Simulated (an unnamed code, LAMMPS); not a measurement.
# Hybrid functionals on liquid Al2O3 at 2400 K (210 atoms), part 2 of 4

Wanted: a ladder of functionals for liquid Al2O3 at 2400 K (210 atoms) at one geometry.

unnamed code; Kohn-Sham DFT, PBE, PAW (set soft_2), plane waves.

The cell: 84 Al and 126 O. The starting topology of bonds comes from the classical model. The Brillouin zone is sampled at Γ only, in a cell whose shortest periodic width is 13 Å.

So far. Step 3 (Plane-wave single point): The r.m.s. force component of 2.5 eV/Å and the pressure of 6.3 GPa set the scale for the differences below.

## 4. Functional HSE06

HSE06 mixes in a quarter of exact exchange at short range, which counters self-interaction, at a higher cost.

This step: Kohn-Sham DFT, HSE06, PAW (set soft_2), plane waves (unnamed code).

Input file input.yaml:

```yaml
crystal:
  lattice:
    - [13.4504, 0.0, 0.0]
    - [0.0, 13.4504, 0.0]
    - [0.0, 0.0, 13.4504]
  atoms:
    [... the 210 atom lines of step 3 ...]
kpoints:
  mp_grid: { grid: [1, 1, 1] }
hamiltonian:
  xc: hse06
scf:
  occupations: { method: fermi_dirac, width: 0.207 }
output:
  forces: true
  stress: true
  populations: true
  dos:
    method: { smearing: { sigma: 0.08 } }
    de: 0.1
    projected: { site_lists: { Al: [Al], O: [O] } }
  eigenvalues: true
```

Launch:

```console
$ dft run input.yaml --threads 10 --pin off --max-ram 102400MiB --backend cuda --events-out ev --progress --plain --runs-dir out
```

The program printed:

```text
Warning: output.stress: scf.convergence.dr2_threshold = 1e-7 eV (the SCF's general default) is looser than the 1.6e-9 eV advised for a printed stress (1e-10 eV for each atom of the cell: 210, of which 16 are counted). What an SCF threshold leaves in a stress goes as its square root, and in the free energy as the threshold itself, and one threshold admits the most on a small cell: [...]
Warning: output.stress: scf.exx.energy_threshold = 1e-6 eV is looser than the 1.6e-7 eV advised for a stress under a hybrid functional (1e-8 eV for each atom of the cell: 210, of which 16 are counted). Every SCF of the exchange loop can meet its threshold on dr2 while the loop round them stops early: [...]
[...]
GPU FFT provider: cuFFT
GPU libraries: cuBLAS 13.8.2, cuFFT 12.4.0, cuSOLVER 12.3.4
Crystal: 210 atoms, lattice volume = 2433.356 Å³
Basis set: ecut = 420 eV, 47497 PW (Γ), exchange–correlation on 180×180×180 points (8 copies of the dense FFT grid, shifted against one another)
Bands: 744, of which v1, the nominal top of the filled ones, is band 504 counted from 1 (503 counted from 0)
Symmetry: 1 space group operations
[...]
k-points: 1
[...]
GPU buffer pool allocated for 729000 grid points (all kernels)
[...]
SCF iter   1: F=—  HF=-116830.591751 eV  |F-HF|=—  |Δ(HF+E_count)|=         —  Δρ=3.51e-3  dr2=4.28e-1  ethr=1.77e-3  ⟨swp⟩=14.0  Hψ=5076  notcnv=0  reapply=1
[...]
SCF iter  13: F=—  HF=-116830.592396 eV  |F-HF|=—  |Δ(HF+E_count)|=   5.65e-9  Δρ=2.89e-7  dr2=1.59e-9  ethr=4.58e-12 (applied; sched 1.00e-12)  ⟨swp⟩=3.0  Hψ=1264  notcnv=0
SCF iter  14: F=-116830.592396 eV  HF=-116830.592396 eV  |F-HF|=0.00e0  |Δ(HF+E_count)|=   1.08e-9  Δρ=1.57e-7  dr2=5.41e-10  ethr=4.56e-12 (applied; sched 1.00e-12)  ⟨swp⟩=2.0  Hψ=1257  notcnv=0
SCF 1 converged in 14 iterations: F = -116830.592396 eV  dr2 = 5.41e-10
[...]
GPU FFT provider: cuFFT
GPU libraries: cuBLAS 13.8.2, cuFFT 12.4.0, cuSOLVER 12.3.4
[...]
GPU buffer pool allocated for 729000 grid points (all kernels)
[...]
Exchange kernel: α = 0.2500, screened, ω = 0.2079 Å⁻¹, Wigner–Seitz truncation, v(0) = 1009.3013 eV·Å³, q-mesh 1×1×1, nearest image of the exchange supercell L = 13.45 Å, pair-density grid 72×72×72, without the augmentation charges, whose exchange is taken in its separable form (sized by the pseudopotential files, [...]
Frozen-core exchange: fock
iter 1 solved again at ethr=1.33e-4 eV; its pass at ethr=1.00e-1 eV (dr2=1.34e0 eV) is discarded
SCF iter   1: F=—  HF=-116847.389489 eV  |F-HF|=—  |Δ(HF+E_count)|=         —  Δρ=7.47e-3  dr2=1.53e0  ethr=1.33e-4  ⟨swp⟩=6.0  Hψ=3905  notcnv=0
[...]
SCF iter   6: F=—  HF=-116847.274262 eV  |F-HF|=—  |Δ(HF+E_count)|=   2.37e-3  Δρ=3.33e-4  dr2=3.28e-3  ethr=7.77e-7  ⟨swp⟩=5.0  Hψ=1475  notcnv=0
SCF iter   7: F=-116847.273483 eV  HF=-116847.273571 eV  |F-HF|=8.88e-5  |Δ(HF+E_count)|=   6.90e-4  Δρ=7.53e-5  dr2=1.58e-4  ethr=2.71e-7  ⟨swp⟩=4.0  Hψ=1318  notcnv=0
SCF 2 stopped early in 7 iterations: F = -116847.273483 eV  dr2 = 1.58e-4
  Residual-converged pass: ⟨swp⟩=5.0  Hψ=2150  notcnv=0  max |occ|·‖R‖ = 6.0e-6 eV (tolerance 6.7e-6 eV)  dr2=1.51e-4  dr2_onsite=8.34e-6  max |Δocc| = 5.6e-10
[...]
hybrid outer 1: dexx = +4.561e-1 eV, tail = 6.90e-4 eV
GPU FFT provider: cuFFT
GPU libraries: cuBLAS 13.8.2, cuFFT 12.4.0, cuSOLVER 12.3.4
GPU buffer pool allocated for 729000 grid points (all kernels)
[...]
Frozen-core exchange: fock
SCF iter   1: F=—  HF=-116847.270101 eV  |F-HF|=—  |Δ(HF+E_count)|=         —  Δρ=6.93e-5  dr2=1.05e-4  ethr=3.42e-7  ⟨swp⟩=20.0  Hψ=3432  notcnv=0  reapply=1
[...]
SCF iter   7: F=—  HF=-116847.270098 eV  |F-HF|=—  |Δ(HF+E_count)|=   8.73e-9  Δρ=2.84e-7  dr2=1.93e-9  ethr=3.45e-12  ⟨swp⟩=6.0  Hψ=1327  notcnv=0  defer=5
SCF iter   8: F=-116847.270098 eV  HF=-116847.270098 eV  |F-HF|=5.38e-10  |Δ(HF+E_count)|=   4.76e-9  Δρ=2.49e-7  dr2=8.55e-10  ethr=3.18e-12 (applied; sched 1.00e-12)  ⟨swp⟩=3.0  Hψ=1257  notcnv=0
SCF 3 converged in 8 iterations: F = -116847.270098 eV  dr2 = 8.55e-10
[...]
hybrid outer 2: dexx = +1.296e-5 eV, tail = 5.80e-8 eV, Δε = 4.25e-3 eV (about 4.36e-5 eV left of the loop's levels), ΔF = 1.13e-2 eV/Å (tail 5.46e-4)
hybrid SCF converged: 2 outer / 15 inner (+14 warm-up), last move |dexx| = 1.30e-5 eV, tail = 5.80e-8 eV
Stability not checked: this state was not tested for a lower state beside it, because the functional holds exact exchange (a hybrid, or Hartree-Fock), whose exchange loop this test does not read (fock_operator; see scf.lower_state_search)
Free energy (F): -116847.270098 eV
Frozen-core exchange: fock
[...]
Internal energy: -116847.254397 eV  (E = F + TS)
E sigma→0 (E₀):  -116847.262247 eV
Entropy (-TS):   -0.015701 eV (-0.075 meV/atom)
Fermi energy:    6.133204 eV
[...]
Σ components = -116847.270098   (vs F -116847.270098, Δ=1.46e-11)
--- Forces (eV/Å), atoms counted from 1 ---
  atom   1  Al    -8.24877826     3.17074799    -7.15892418
  atom   2  Al     0.67464476     1.11802912     3.75386755
  atom   3  Al     0.55174937    -2.58831745     4.06784842
  atom   4  Al    -6.08669028     2.66191345    -0.20610380
[...]
atom 210  O      0.11288349    -1.44455988    -0.20580277
  max |Σ_I F_I| component: 2.32e-4 eV/Å
--- Stress (GPa, compression-positive) ---
        3.498538      -1.872201       0.445437
       -1.872199      -0.458276      -1.415674
        0.445439      -1.415673      -0.879860
  P = ⅓ Tr σ = 0.7201 GPa (7.201 kbar)
--- Band table (eV) ---
[...]
--- Löwdin populations: 210 sites ---
  site symbol       q [e]
     0     Al      1.5984
     1     Al      1.6314
     2     Al      1.6405
[...]
209      O      6.8319
  spilling = 0.009262 (of n_electrons = 1008.000000)
```

The job ended after 66 s (1 × NVIDIA H100 80GB HBM3 with 10 threads of AMD EPYC 7R13 (Zen 3), shared host; peak memory 10 GiB).

That memory is the host's; the program planned up to 9.1 GiB on the GPU.

The program notes that the exchange threshold is loose for the stress and the SCF threshold is loose for the stress.

Forces differ from the reference by 168 meV/Å r.m.s., 6.6 % of their size; the pressure by -5.5 GPa and the gap by +1.3 eV. It took 66 s and 29 cycles; the reference's time can't be set against it, since the two runs asked for unlike analyses.

Numbers from this run:

```
free energy                                      : -116847.2701 eV
free energy per atom                             : -556.4156 eV/atom
SCF cycles                                       : 29
pressure                                         : 0.7201 GPa
r.m.s. force component                           : 2.563 eV/Å
longest force                                    : 11.84 eV/Å
Fermi energy                                     : 6.133 eV
gap (highest filled to lowest empty level) : 2.542 eV
spilling of the projection                       : 0.009262
```

Length of the force by element and coordination:

```csv
element,coordination,atoms,mean length of the force (eV/Å),spread,least,most
Al,all,84,4.64,2.23,1.01,11.4
Al,3,7,5.70,1.21,4.26,7.49
Al,4,58,4.82,2.31,1.01,11.4
Al,5,16,3.61,1.70,1.13,6.83
Al,6,3,4.2,2.75,2.22,8.10
O,all,126,3.37,1.96,0.304,11.8
O,2,33,3.52,2.15,0.554,9.26
O,3,87,3.22,1.84,0.304,11.8
O,4,6,4.79,1.98,1.17,7.88
```

Löwdin charges by element and coordination (they lack the spilled electrons, 0.044 e an atom on average):

```csv
element,coordination,atoms,mean charge (e),spread,least,most
Al,all,84,1.40,0.0388,1.31,1.51
Al,3,7,1.43,0.0403,1.38,1.51
Al,4,58,1.41,0.0352,1.32,1.50
Al,5,16,1.37,0.0279,1.31,1.42
Al,6,3,1.35,0.0092,1.34,1.36
O,all,126,-0.861,0.0296,-0.944,-0.785
O,2,33,-0.881,0.0308,-0.944,-0.816
O,3,87,-0.855,0.0249,-0.911,-0.808
O,4,6,-0.849,0.0368,-0.902,-0.785
```

States in the cell by windows of 1 eV, zero at the Fermi level; the larger projections on atomic orbitals stand beside the total:

```csv
from (eV),to (eV),total,O p,Al p,Al s
-10,-9,45.4,34.9,3.9,5.4
-9,-8,71.8,56.3,7.3,6.3
-8,-7,93.4,75.4,11.0,4.4
-7,-6,113.4,96.2,11.5,2.7
-6,-5,119.3,105.6,8.9,1.8
-5,-4,116.1,106.3,5.8,1.1
-4,-3,104.2,97.7,3.5,0.6
-3,-2,64.4,61.0,1.8,0.3
-2,-1,7.5,7.2,0.2,0.0
-1,1,0.0,0.0,0.0,0.0
1,2,2.0,0.2,0.2,1.1
2,3,11.8,2.3,3.5,3.7
3,4,20.8,3.9,7.0,6.1
4,5,35.4,5.6,15.4,8.4
```

The curve was stored every 0.10 eV, coarse against its broadening of 0.08 eV, so these counts are rough.

Between -26 and -10 eV lie 272 more states.

The levels nearest the highest filled one (over half full), pooled over k-points and spins:

```csv
level less the highest filled one (eV),occupation
-0.821,2
-0.777,2
-0.757,2
-0.581,2
-0.465,2
0,2.00
2.54,0.005
3.52,0
3.59,0
3.86,0
3.89,0
4.10,0
```

## 5. Functional r2SCAN (500 eV)

The meta-GGA r2SCAN uses the kinetic energy density as well as the density and its gradient. Besides, the cutoff goes from 420 to 500 eV.

This step: Kohn-Sham DFT, r2SCAN, PAW (set soft_2), plane waves (unnamed code).

input.yaml: that of step 4 with these lines changed.

```diff
@@ -10,3 +10,3 @@
 hamiltonian:
-  xc: hse06
+  xc: r2scan
 scf:
```

The program printed:

```text
[...]
GPU FFT provider: cuFFT
GPU libraries: cuBLAS 13.8.2, cuFFT 12.4.0, cuSOLVER 12.3.4
Crystal: 210 atoms, lattice volume = 2433.356 Å³
Basis set: ecut = 500 eV, 61805 PW (Γ), exchange–correlation on 400×400×400 points (64 copies of the dense FFT grid, shifted against one another)
Bands: 744, of which v1, the nominal top of the filled ones, is band 504 counted from 1 (503 counted from 0)
Symmetry: 1 space group operations
[...]
k-points: 1
[...]
GPU buffer pool allocated for 1000000 grid points (all kernels)
[...]
SCF iter   1: F=—  HF=-117250.482405 eV  |F-HF|=—  |Δ(HF+E_count)|=         —  Δρ=9.09e-3  dr2=2.73e0  dr2_τ=1.34e1  ethr=1.77e-3  ⟨swp⟩=5.0  Hψ=3163  notcnv=0  defer=115
[...]
SCF iter   9: F=—  HF=-117256.775812 eV  |F-HF|=—  |Δ(HF+E_count)|=   1.61e-6  Δρ=5.93e-6  dr2=8.82e-7  dr2_τ=9.09e-8  ethr=5.37e-10  ⟨swp⟩=2.0  Hψ=975  notcnv=0  defer=156
SCF iter  10: F=-117256.775812 eV  HF=-117256.775812 eV  |F-HF|=1.65e-8  |Δ(HF+E_count)|=   5.07e-8  Δρ=1.90e-6  dr2=8.26e-8  dr2_τ=9.20e-9  ethr=9.92e-12  ⟨swp⟩=17.0  Hψ=4240  notcnv=0
SCF 1 converged in 10 iterations: F = -117256.775812 eV  dr2 = 8.26e-8
[...]
SCF converged after 10 iterations
Free energy (F): -117256.775812 eV
[...]
Internal energy: -117256.682081 eV  (E = F + TS)
E sigma→0 (E₀):  -117256.728947 eV
Entropy (-TS):   -0.093732 eV (-0.446 meV/atom)
Fermi energy:    6.448880 eV
[...]
Σ components = -117256.775812   (vs F -117256.775812, Δ=0.00e0)
--- Forces (eV/Å), atoms counted from 1 ---
  atom   1  Al    -8.32779772     3.20123563    -7.16082842
  atom   2  Al     0.54413763     1.15054273     3.70161100
  atom   3  Al     0.72364233    -2.54493289     4.07088315
  atom   4  Al    -6.12204496     2.68215695    -0.25908063
[...]
atom 210  O      0.13542292    -1.38888693    -0.20693464
  max |Σ_I F_I| component: 5.61e-4 eV/Å
--- Stress (GPa, compression-positive) ---
        4.001707      -1.917765       0.454804
       -1.917772       0.032666      -1.366699
        0.454817      -1.366730      -0.486623
  P = ⅓ Tr σ = 1.1826 GPa (11.826 kbar)
--- Band table (eV) ---
[...]
--- Löwdin populations: 210 sites ---
  site symbol       q [e]
     0     Al      1.6020
     1     Al      1.6288
     2     Al      1.6443
[...]
209      O      6.8309
  spilling = 0.009139 (of n_electrons = 1008.000000)
```

Run time: 6.2 s. Hardware: 1 × NVIDIA H100 80GB HBM3 with 10 threads; peak memory 1.6 GiB.

That memory is the host's; the program planned up to 8.4 GiB on the GPU.

Forces differ from the reference by 129 meV/Å r.m.s., 5.0 % of their size; the pressure by -5.1 GPa and the gap by +0.43 eV. It took 6.2 s and 10 cycles; the reference's time can't be set against it, since the two runs asked for unlike analyses.

## 6. Functional LDA

LDA has no gradient correction and tends to overbind.

This step: Kohn-Sham DFT, LDA, PAW (set soft_2), plane waves (unnamed code).

input.yaml: that of step 5 with these lines changed.

```diff
@@ -10,3 +10,3 @@
 hamiltonian:
-  xc: r2scan
+  xc: lda
 scf:
```

The program printed:

```text
[...]
GPU FFT provider: cuFFT
GPU libraries: cuBLAS 13.8.2, cuFFT 12.4.0, cuSOLVER 12.3.4
Crystal: 210 atoms, lattice volume = 2433.356 Å³
Basis set: ecut = 420 eV, 47497 PW (Γ)
Bands: 744, of which v1, the nominal top of the filled ones, is band 504 counted from 1 (503 counted from 0)
Symmetry: 1 space group operations
[...]
k-points: 1
[...]
GPU buffer pool allocated for 729000 grid points (all kernels)
[...]
SCF iter   1: F=—  HF=-113245.962920 eV  |F-HF|=—  |Δ(HF+E_count)|=         —  Δρ=1.49e-2  dr2=5.21e0  ethr=1.77e-3  ⟨swp⟩=5.0  Hψ=3173  notcnv=0  defer=105
[...]
SCF iter  11: F=—  HF=-113244.437587 eV  |F-HF|=—  |Δ(HF+E_count)|=   1.25e-7  Δρ=2.16e-6  dr2=1.38e-7  ethr=1.35e-10  ⟨swp⟩=2.0  Hψ=1013  notcnv=0  defer=105
SCF iter  12: F=-113244.437587 eV  HF=-113244.437587 eV  |F-HF|=3.52e-9  |Δ(HF+E_count)|=   1.26e-8  Δρ=1.08e-6  dr2=3.09e-8  ethr=9.92e-12  ⟨swp⟩=16.0  Hψ=3582  notcnv=0
SCF 1 converged in 12 iterations: F = -113244.437587 eV  dr2 = 3.09e-8
[...]
SCF converged after 12 iterations
Free energy (F): -113244.437587 eV
[...]
Internal energy: -113244.169210 eV  (E = F + TS)
E sigma→0 (E₀):  -113244.303398 eV
Entropy (-TS):   -0.268377 eV (-1.278 meV/atom)
Fermi energy:    6.026895 eV
[...]
Σ components = -113244.437587   (vs F -113244.437587, Δ=0.00e0)
--- Forces (eV/Å), atoms counted from 1 ---
  atom   1  Al    -7.88186241     3.05352779    -6.86696427
  atom   2  Al     0.41084131     1.15330660     3.42845124
  atom   3  Al     0.73817926    -2.41035133     3.81428810
  atom   4  Al    -5.89095375     2.53751337    -0.23925588
[...]
atom 210  O      0.16516608    -1.32306323    -0.24018335
  max |Σ_I F_I| component: 1.68e-4 eV/Å
--- Stress (GPa, compression-positive) ---
        0.698249      -1.853119       0.479918
       -1.853119      -3.011349      -1.277826
        0.479919      -1.277826      -3.579478
  P = ⅓ Tr σ = -1.9642 GPa (-19.642 kbar)
--- Band table (eV) ---
[...]
--- Löwdin populations: 210 sites ---
  site symbol       q [e]
     0     Al      1.6927
     1     Al      1.7210
     2     Al      1.7427
[...]
209      O      6.7630
  spilling = 0.009022 (of n_electrons = 1008.000000)
```

The job ended after 4.1 s (1 × NVIDIA H100 80GB HBM3 with 10 threads; peak memory 1.3 GiB; 6.9 s of CPU time).

That memory is the host's; the program planned up to 7 GiB on the GPU.

Forces differ from the reference by 167 meV/Å r.m.s., 6.5 % of their size; the pressure by -8.2 GPa and the gap by -0.048 eV.

## 7. Functional HSE06, support functions

HSE06 mixes in a quarter of exact exchange at short range, which counters self-interaction, at a higher cost. Besides, the program derives a nominal cutoff of 464 eV for this run, against the reference's 420 and the basis becomes support functions.

This step: Kohn-Sham DFT, HSE06, PAW (set soft_2), localised support functions (medium) (unnamed code).

input.yaml, the sections that differ from step 6:

```yaml
hamiltonian:
  xc: hse06
scf:
  occupations: { method: fermi_dirac, width: 0.207 }
  eigensolver: { kind: { support_functions: { accuracy: medium } } }
  max_iter: 150
output:
  forces: true
  stress: true
  populations: true
  dos:
    method: { smearing: { sigma: 0.08 } }
    de: 0.1
    projected: { site_lists: { Al: [Al], O: [O] } }
# crystal, kpoints: as in step 6
```

The program printed:

```text
Warning: scf.eigensolver.kind.support_functions: disabling space-group detection — the functions' gradient is summed over unrotated k-points, so no spatial operation reduces the k-mesh or symmetrises the density; time reversal is kept, so that k and −k are solved as one point where they differ and the mesh holds both, and exact exchange and, on two spinor components, a DFT+U term hold to it where the run has them: [...]
Warning: basis.ecutwfc = 464 eV, auto-derived: no grid that the accuracy of the support functions lays serves the files at the lower one that their records recommend; a deck with other species or settings can derive another value
settings of this run that can trade accuracy for cost: scf.eigensolver.kind.support_functions [...]
[...]
GPU FFT provider: cuFFT
GPU libraries: cuBLAS 13.8.2, cuFFT 12.4.0, cuSOLVER 12.3.4
Crystal: 210 atoms, lattice volume = 2433.356 Å³
Basis set: ecut = 464 eV, 55467 PW (Γ), exchange–correlation on 240×240×240 points (8 copies of the dense FFT grid, shifted against one another)
Bands: 640, of which v1, the nominal top of the filled ones, is band 504 counted from 1 (503 counted from 0)
Symmetry: 1 space group operations
k-points: 1
[...]
GPU buffer pool allocated for 1728000 grid points (all kernels)
Eigensolver: Support functions (medium, 84×84×84 points, laid for a spacing of at most 0.183426 Å, radius 3.834655 Å, 1 species' potentials softened for the grid, 2 wholly corrected for its errors in the mean over positions, 2 with the egg-box correction, [...]
[...]
Frozen-core exchange: fock
SCF iter   1: F=—  HF=-116872.599220 eV  |F-HF|=—  |Δ(HF+E_count)|=         —  Δρ=1.53e-1  dr2=5.81e2  ethr=1.00e-1
[...]
SCF iter  13: F=—  HF=-116848.136682 eV  |F-HF|=—  |Δ(HF+E_count)|=   2.35e-3  Δρ=6.21e-6  dr2=1.02e-6  ethr=3.57e-10  κ⁻¹=4.1e-8(r=8)
SCF iter  14: F=-116848.136690 eV  HF=-116848.136690 eV  |F-HF|=1.03e-7  |Δ(HF+E_count)|=   8.31e-6  Δρ=3.09e-6  dr2=2.24e-7  ethr=1.01e-10
No other occupation of the levels around the gap (2.543 eV) was tried. Of the excitations found among 13 occupied and 13 unoccupied levels over 5.84 eV the one that comes closest to being self-consistent, from an occupied level near O atom 203 (99 % of it band 502) into an unoccupied one near O atom 203 (100 % of it band 503), [...]
SCF 1 converged in 14 iterations: F = -116848.160610 eV  dr2 = 2.24e-7
[...]
output.dos: on the support functions the solved levels are converged up to 6.698 eV from the Fermi level, so that the curves end at 6.211 eV, below the run's highest bands: a larger scf.n_extra_bands or scf.max_iter (beside forces or a stress its default or more) can extend them
SCF converged after 14 iterations
[...]
Free energy (F): -116848.160610 eV
Frozen-core exchange: fock
[...]
Internal energy: -116848.144934 eV  (E = F + TS)
E sigma→0 (E₀):  -116848.152772 eV
Entropy (-TS):   -0.015676 eV (-0.075 meV/atom)
Fermi energy:    6.133128 eV
[...]
Σ components = -116848.160610   (vs F -116848.160610, Δ=0.00e0)
Long-range exchange: its coarse grid errs by some 1.4e-4 eV a cell, by an estimate without the compensation charges of PAW files and what lies past its reach
--- Forces (eV/Å), atoms counted from 1 ---
  atom   1  Al    -8.24638622     3.17053836    -7.15817677
  atom   2  Al     0.67436130     1.11867473     3.75375180
  atom   3  Al     0.55201323    -2.58936240     4.06780414
  atom   4  Al    -6.08633957     2.66090672    -0.20595696
[...]
atom 210  O      0.11251582    -1.44486216    -0.20487953
  max |Σ_I F_I| component: 2.32e-3 eV/Å
--- Stress (GPa, compression-positive) ---
        3.491143      -1.870909       0.446290
       -1.870908      -0.463408      -1.415240
        0.446290      -1.415238      -0.885775
  P = ⅓ Tr σ = 0.7140 GPa (7.140 kbar)
--- Band table (eV) ---
[...]
guard bands above this table: 53 of the run's 640 bands (output.publish_guard_bands: true publishes all)
--- Löwdin populations: 210 sites ---
  site symbol       q [e]
     0     Al      1.5988
     1     Al      1.6319
     2     Al      1.6409
[...]
209      O      6.8313
  spilling = 0.009306 (of n_electrons = 1008.000000)
```

The job ended after 22 s (1 × NVIDIA H100 80GB HBM3 with 10 threads; peak memory 3.4 GiB).

That memory is the host's; the program planned up to 16.4 GiB on the GPU.

The program notes that the band table was not solved further than the SCF left it and it switched symmetry off.

Keys that differ from the reference: hamiltonian.xc = "hse06", support_functions.accuracy = "medium" and scf.max_iter = 150.

Forces differ from the reference by 168 meV/Å r.m.s., 6.6 % of their size; the pressure by -5.5 GPa and the gap by +1.3 eV. It took 22 s and 14 cycles; the reference's time can't be set against it, since the two runs asked for unlike analyses. The two runs also began from different starting densities, which bears on cycles and time. Against plane waves with the same functional the forces differ by 0.88 meV/Å r.m.s.

(Part 2 of 4 ends here.)

[Logs are printed without paths, hosts, clocks, repeated set-up lines and the standing remarks that a program may print on its own settings, such as how far it seeks lower states.]

[Hosts, paths, dates, database ids (printed as entryN), source tags and the programs' standing remarks are cut or masked in the printed files.]
